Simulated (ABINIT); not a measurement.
Consider Li2HF, space group R-3m.

```xyz
4
Lattice="1.3808 0.7972 4.5552 -1.3808 0.7972 4.5552 0.0000 -1.5944 4.5552" Properties=species:S:1:pos:R:3 pbc="T T T"
Li    0.0000    0.0000   10.2337
Li    0.0000    0.0000    3.4318
F     0.0000    0.0000    0.0000
H     0.0000    0.0000    6.8328
```

Method: DFT LDA, scalar-relativistic, plane waves, PseudoDojo norm-conserving pseudopotentials (ABINIT 10.8.3). Run with cutoff 34 Ha, 9×9×9 k-mesh, nonlocal form Legendre, fixed occupations, acoustic sum rule “1”, chneut 1.

The structure was built from a prototype and need not be the compound's stable phase.

Q: Give the static dielectric tensor (ions relaxed, fixed cell) at this level of theory.

With one main axis (trigonal system), two principal values must be equal and the third, along that axis, is free. Polar modes add to the electronic screening, so the static value lies above ε∞ (2.91 on average), here by 6.69. The principal values of the static dielectric tensor (ions relaxed, fixed cell) are 9.53, 9.53 and 9.75.

Static dielectric tensor (ions relaxed, fixed cell):

```
9.53 0.00 0.00
0.00 9.53 0.00
0.00 0.00 9.75
```

Measured cost of this study's runs, whether or not they are used above (ABINIT, LDA, Li2HF, 4 atoms, k-mesh 9×9×9, cutoff 34 Ha), on shared hosts:

| run | hardware | wall time |
| --- | --- | --- |
| single point | 4 MPI ranks of Arm Neoverse V2 | 20 s |
| zone-centre linear response | 4 MPI ranks of Arm Neoverse V2 | 8.7 min |
| zone-centre analysis | 1 thread of Arm Neoverse V2 | 0.69 s |

Each time is that of one step. Some steps read the files of earlier runs, which need not all be listed here.

[Host names and launcher messages were left out of these logs when they were recorded.]

[Logs are printed without paths, hosts, clocks, repeated set-up lines and the standing remarks that a program may print on its own settings, such as how far it seeks lower states.]

[Hosts, paths, dates, database ids (printed as entryN), source tags and the programs' standing remarks are cut or masked in the printed files.]
